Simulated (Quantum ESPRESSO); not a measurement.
# Carriers in Cd2TeS (invented, CuAu-ordered zincblende type), part 5 of 7

Wanted: the gap, valleys, effective masses and constant-relaxation-time transport of Cd2TeS (invented, CuAu-ordered zincblende type).

Quantum ESPRESSO 7.5; DFT PBEsol, scalar-relativistic, plane waves, PseudoDojo norm-conserving pseudopotentials.

So far, gap on the ground-state mesh (eV): step 2 (a first look on a coarse mesh) 0.772; step 3 (relaxing the structure) 0.430; step 4 (ground state) 0.430. The relaxed cell has a = 4.364, c = 6.131 Å (conventional setting).

## Step 6: Bands along a path

The levels are followed along a path through the zone.

A path through the symmetry points, for the eye.

Input file bands.in:

```
&CONTROL
  verbosity = 'high'
  calculation = 'bands'
  prefix      = 'x'
  outdir      = './tmp'
  pseudo_dir  = './pseudo'
/
&SYSTEM
  nbnd = 41
  ibrav       = 0
  nat         = 4
  ntyp        = 3
  ecutwfc     = 102.0
  occupations = 'fixed'
/
&ELECTRONS
  diago_full_acc = .true.
  diago_thr_init = 1.0d-9
  conv_thr         = 1.0d-12
  mixing_beta      = 0.7
  electron_maxstep = 100
/
ATOMIC_SPECIES
 S      32.0600  S.upf
 Te    127.6000  Te.upf
 Cd    112.4140  Cd.upf
CELL_PARAMETERS angstrom
     4.364449337    0.000000000    0.000000000
     0.000000000    4.364449337    0.000000000
     0.000000000    0.000000000    6.130811564
ATOMIC_POSITIONS crystal
 S      0.000000000   0.000000000   0.000000000
 Te     0.500000000   0.500000000   0.500000000
 Cd     0.000000000   0.500000000   0.219785015
 Cd     0.500000000   0.000000000   0.780214985
K_POINTS crystal
 75
   0.000000000  0.000000000  0.000000000 1
   0.000000000  0.062500000  0.000000000 1
   0.000000000  0.125000000  0.000000000 1
   0.000000000  0.187500000  0.000000000 1
   0.000000000  0.250000000  0.000000000 1
   0.000000000  0.312500000  0.000000000 1
   0.000000000  0.375000000  0.000000000 1
   0.000000000  0.437500000  0.000000000 1
      [... 67 more points cut here ...]
```

Launch:

```
OMP_NUM_THREADS=1 mpirun -n 4 pw.x -nk 4 -in bands.in > bands.out
```

The program printed:

```text
[banner, memory and clock lines left out]
Program PWSCF v.7.5

     Atomic positions and unit cell read from directory:
     ./tmp/x.save/

     Message from routine setup:
     using ibrav=0 with symmetry is DISCOURAGED, use correct ibrav instead

     G-vector sticks info

     bravais-lattice index     =            0
     lattice parameter (alat)  =       8.2476  a.u.
     unit-cell volume          =     788.0858 (a.u.)^3
     number of atoms/cell      =            4
     number of atomic types    =            3
     number of electrons       =        62.00
     number of Kohn-Sham states=           41
     kinetic-energy cutoff     =     102.0000  Ry
     charge density cutoff     =     408.0000  Ry
     Exchange-correlation= PBESOL
                           (   1   4  10   8   0   0   0)

     celldm(1)=   8.247614  celldm(2)=   0.000000  celldm(3)=   0.000000
     celldm(4)=   0.000000  celldm(5)=   0.000000  celldm(6)=   0.000000

     crystal axes: (cart. coord. in units of alat)
               a(1) = (   1.000000   0.000000   0.000000 )
               a(2) = (   0.000000   1.000000   0.000000 )
               a(3) = (   0.000000   0.000000   1.404716 )

     reciprocal axes: (cart. coord. in units 2 pi/alat)
               b(1) = (  1.000000  0.000000  0.000000 )
               b(2) = (  0.000000  1.000000  0.000000 )
               b(3) = (  0.000000  0.000000  0.711888 )

     PseudoPot. # 1 for S  read from file:
     ./pseudo/S.upf
     Pseudo is Norm-conserving + core correction, Zval =  6.0
     Using radial grid of 1146 points,  6 beta functions with:
                l(1) =   0
                l(2) =   0
                l(3) =   1
                l(4) =   1
                l(5) =   2
                l(6) =   2

     PseudoPot. # 2 for Te read from file:
     ./pseudo/Te.upf
     Pseudo is Norm-conserving + core correction, Zval = 16.0
     Using radial grid of 1294 points,  6 beta functions with:
                l(1) =   0
                l(2) =   0
                l(3) =   1
                l(4) =   1
                l(5) =   2
                l(6) =   2

     PseudoPot. # 3 for Cd read from file:
     ./pseudo/Cd.upf
     Pseudo is Norm-conserving + core correction, Zval = 20.0
     Using radial grid of 1368 points,  6 beta functions with:
                l(1) =   0
                l(2) =   0
                l(3) =   1
                l(4) =   1
                l(5) =   2
                l(6) =   2

     atomic species   valence    mass     pseudopotential
     S                 6.00    32.06000     S ( 1.00)
     Te               16.00   127.60000     Te( 1.00)
     Cd               20.00   112.41400     Cd( 1.00)

      8 Sym. Ops. (no inversion) found

   Cartesian axes

     site n.     atom                  positions (alat units)
         1        S      tau(   1) = (   0.0000000   0.0000000   0.0000000  )
         2        Te     tau(   2) = (   0.5000000   0.5000000   0.7023580  )
         3        Cd     tau(   3) = (   0.0000000   0.5000000   0.3087355  )
         4        Cd     tau(   4) = (   0.5000000   0.0000000   1.0959804  )

   Crystallographic axes

     site n.     atom                  positions (cryst. coord.)
         1        S      tau(   1) = (  0.0000000  0.0000000  0.0000000  )
         2        Te     tau(   2) = (  0.5000000  0.5000000  0.5000000  )
         3        Cd     tau(   3) = (  0.0000000  0.5000000  0.2197850  )
         4        Cd     tau(   4) = (  0.5000000  0.0000000  0.7802150  )

     number of k points=    75
                       cart. coord. in units 2pi/alat
        k(    1) = (   0.0000000   0.0000000   0.0000000), wk =   0.0266667
        k(    2) = (   0.0000000   0.0625000   0.0000000), wk =   0.0266667
        k(    3) = (   0.0000000   0.1250000   0.0000000), wk =   0.0266667
        k(    4) = (   0.0000000   0.1875000   0.0000000), wk =   0.0266667
        k(    5) = (   0.0000000   0.2500000   0.0000000), wk =   0.0266667
        k(    6) = (   0.0000000   0.3125000   0.0000000), wk =   0.0266667
        [...]

                       cryst. coord.
        k(    1) = (   0.0000000   0.0000000   0.0000000), wk =   0.0266667
        k(    2) = (   0.0000000   0.0625000   0.0000000), wk =   0.0266667
        k(    3) = (   0.0000000   0.1250000   0.0000000), wk =   0.0266667
        k(    4) = (   0.0000000   0.1875000   0.0000000), wk =   0.0266667
        k(    5) = (   0.0000000   0.2500000   0.0000000), wk =   0.0266667
        k(    6) = (   0.0000000   0.3125000   0.0000000), wk =   0.0266667
        [...]

     Dense  grid:   109795 G-vectors     FFT dimensions: (  54,  54,  75)

     Dynamical RAM for                 wfc:       8.58 MB

     Dynamical RAM for     wfc (w. buffer):       8.58 MB

     Dynamical RAM for           str. fact:       5.03 MB

     Dynamical RAM for           local pot:       0.00 MB

     Dynamical RAM for          nlocal pot:      15.06 MB

     Dynamical RAM for                qrad:       4.86 MB

     Dynamical RAM for          rho,v,vnew:      10.03 MB

     Dynamical RAM for           G-vectors:       7.12 MB

     Dynamical RAM for          h,s,v(r/c):       0.31 MB

     Dynamical RAM for          <psi|beta>:       0.05 MB

     Dynamical RAM for                 psi:      17.15 MB

     Dynamical RAM for                hpsi:      17.15 MB

     Dynamical RAM for      wfcinit/wfcrot:      17.19 MB

     The potential is recalculated from file :
     ./tmp/x.save/charge-density

     Starting wfcs are   33 randomized atomic wfcs +    8 random wfcs

     Band Structure Calculation
     Davidson diagonalization with overlap

     Computing kpt #:     1  of    19 on this pool

     Computing kpt #:     2  of    19 on this pool

     Computing kpt #:     3  of    19 on this pool

     Computing kpt #:     4  of    19 on this pool

     Computing kpt #:     5  of    19 on this pool

     Computing kpt #:     6  of    19 on this pool

     Computing kpt #:     7  of    19 on this pool

     Computing kpt #:     8  of    19 on this pool

     Computing kpt #:     9  of    19 on this pool

     Computing kpt #:    10  of    19 on this pool

     Computing kpt #:    11  of    19 on this pool

     Computing kpt #:    12  of    19 on this pool

     Computing kpt #:    13  of    19 on this pool

     Computing kpt #:    14  of    19 on this pool

     Computing kpt #:    15  of    19 on this pool

     Computing kpt #:    16  of    19 on this pool

     Computing kpt #:    17  of    19 on this pool

     Computing kpt #:    18  of    19 on this pool

     Computing kpt #:    19  of    19 on this pool

     ethr =  1.00E-09,  avg # of iterations = 29.6

     End of band structure calculation

          k = 0.0000 0.0000 0.0000 ( 13757 PWs)   bands (ev):

   -94.3861 -94.3861 -55.5010 -55.5010 -55.4832 -55.4828 -55.4531 -55.4531
   -28.3622 -28.3608 -28.3608 -28.3284 -28.3193  -5.0456  -3.3867  -0.7139
    -0.7139  -0.6983  -0.5316  -0.4585  -0.4585  -0.3613  -0.3605  -0.2890
     0.1450   3.1658   5.2233   5.2233   7.2519   7.4814   7.4814   7.9114
    10.4220  10.5904  12.7891  12.8094  12.8094  16.1296  16.2212  16.8495
    16.8495

          k = 0.0000 0.0625 0.0000 ( 13721 PWs)   bands (ev):

   -94.3861 -94.3861 -55.5010 -55.5010 -55.4832 -55.4828 -55.4531 -55.4531
   -28.3622 -28.3609 -28.3608 -28.3284 -28.3193  -5.0395  -3.3816  -0.7120
    -0.7077  -0.6938  -0.5317  -0.4617  -0.4587  -0.3604  -0.3603  -0.2910
     0.1538   3.1726   5.1405   5.2425   7.1339   7.2052   7.4746   8.2083
    10.5059  10.7017  12.7367  12.8317  12.8569  16.0799  16.2898  16.6264
    16.7505

          k = 0.0000 0.1250 0.0000 ( 13723 PWs)   bands (ev):

   -94.3861 -94.3861 -55.5010 -55.5010 -55.4831 -55.4828 -55.4531 -55.4531
   -28.3622 -28.3609 -28.3608 -28.3283 -28.3194  -5.0219  -3.3669  -0.7063
    -0.6886  -0.6805  -0.5343  -0.4709  -0.4554  -0.3604  -0.3578  -0.2967
     0.1759   3.1901   4.9367   5.2985   6.5974   7.0666   7.4541   8.6225
    10.6087  11.0992  12.5886  12.8970  13.0406  15.7723  16.2104  16.3824
    16.7838

          k = 0.0000 0.1875 0.0000 ( 13701 PWs)   bands (ev):

   -94.3861 -94.3861 -55.5011 -55.5010 -55.4831 -55.4829 -55.4531 -55.4531
   -28.3621 -28.3609 -28.3608 -28.3282 -28.3194  -4.9956  -3.3445  -0.6974
    -0.6670  -0.6481  -0.5415  -0.4847  -0.4437  -0.3609  -0.3544  -0.3049
     0.1999   3.2107   4.7041   5.3864   6.0410   6.8443   7.4188   9.0315
    10.7286  11.5822  12.5087  13.0010  13.2831  15.4552  15.7809  16.0250
    16.5698

     [... levels at further points cut ...]
          k = 0.5000 0.5000 0.3559 ( 13672 PWs)   bands (ev):

   -94.3861 -94.3861 -55.5012 -55.5010 -55.4830 -55.4830 -55.4533 -55.4531
   -28.3615 -28.3612 -28.3612 -28.3267 -28.3198  -4.7642  -3.0859  -0.5950
    -0.5520  -0.5520  -0.4450  -0.3881  -0.3881  -0.3493  -0.3493   0.1307
     0.3361   3.1683   3.1683   4.8602   5.0541   5.0541   5.1851  11.8193
    11.8193  11.9561  12.5282  13.5778  13.6091  14.6323  14.6323  17.0432
    17.0432

     XML data file, pseudopotentials, collected wavefunctions
```

It took 88 s on 4 MPI ranks of Arm Neoverse V2, shared host; peak memory 0.13 GiB.

The electronic bands at the labelled points (eV, zero at the Fermi or highest occupied level of the dense run; v1 is the highest filled band, c1 the lowest empty one):

| point | v4 | v3 | v2 | v1 | c1 | c2 | c3 | c4 |
| --- | --- | --- | --- | --- | --- | --- | --- | --- |
| Γ | -2.26 | -0.23 | 0.00 | 0.00 | 0.43 | 2.94 | 3.11 | 5.31 |
| halfway | -1.98 | -1.97 | -0.93 | -0.11 | 1.94 | 3.39 | 4.38 | 5.16 |
| X | -2.29 | -2.23 | -1.63 | -0.31 | 2.97 | 3.72 | 4.67 | 5.03 |
| halfway | -2.34 | -2.06 | -2.06 | -1.38 | 3.23 | 3.53 | 3.97 | 4.00 |
| M | -2.40 | -2.01 | -2.01 | -1.67 | 2.41 | 2.97 | 3.17 | 3.17 |
| halfway | -2.63 | -2.16 | -1.24 | -1.10 | 2.77 | 3.60 | 4.47 | 5.03 |
| Γ | -2.26 | -0.23 | 0.00 | 0.00 | 0.43 | 2.94 | 3.11 | 5.31 |
| halfway | -2.10 | -1.40 | -0.28 | -0.28 | 1.68 | 3.17 | 3.24 | 4.63 |
| Z | -1.88 | -1.88 | -0.60 | -0.60 | 2.85 | 2.99 | 3.77 | 3.85 |
| halfway | -1.75 | -1.45 | -0.97 | -0.44 | 2.43 | 3.09 | 4.66 | 5.26 |
| R | -1.61 | -1.03 | -0.89 | -0.26 | 1.57 | 2.60 | 5.54 | 5.69 |
| halfway | -2.63 | -1.81 | -1.50 | -1.38 | 2.98 | 3.90 | 4.90 | 4.92 |
| A | -2.62 | -2.43 | -2.43 | -2.30 | 4.34 | 4.34 | 4.47 | 5.05 |
| halfway | -2.65 | -1.98 | -1.10 | -0.83 | 3.15 | 3.55 | 5.04 | 5.31 |
| Z | -1.88 | -1.88 | -0.60 | -0.60 | 2.85 | 2.99 | 3.77 | 3.85 |
| jump to X | -2.29 | -2.23 | -1.63 | -0.31 | 2.97 | 3.72 | 4.67 | 5.03 |
| halfway | -1.65 | -1.62 | -1.51 | -0.28 | 2.25 | 3.15 | 5.05 | 5.32 |
| R | -1.61 | -1.03 | -0.89 | -0.26 | 1.57 | 2.60 | 5.54 | 5.69 |
| jump to M | -2.40 | -2.01 | -2.01 | -1.67 | 2.41 | 2.97 | 3.17 | 3.17 |
| halfway | -2.52 | -2.22 | -2.22 | -2.01 | 3.35 | 3.54 | 3.70 | 3.70 |
| A | -2.62 | -2.43 | -2.43 | -2.30 | 4.34 | 4.34 | 4.47 | 5.05 |

The path shows a direct gap of 0.43 eV (valence top at Γ, conduction bottom at Γ).

(Continued in part 6 of 7.)

[Launcher and loader lines and one remark on files are left out of these logs.]

[Logs are printed without paths, hosts, clocks, repeated set-up lines and the standing remarks that a program may print on its own settings, such as how far it seeks lower states.]

[Hosts, paths, dates, database ids (printed as entryN), source tags and the programs' standing remarks are cut or masked in the printed files.]
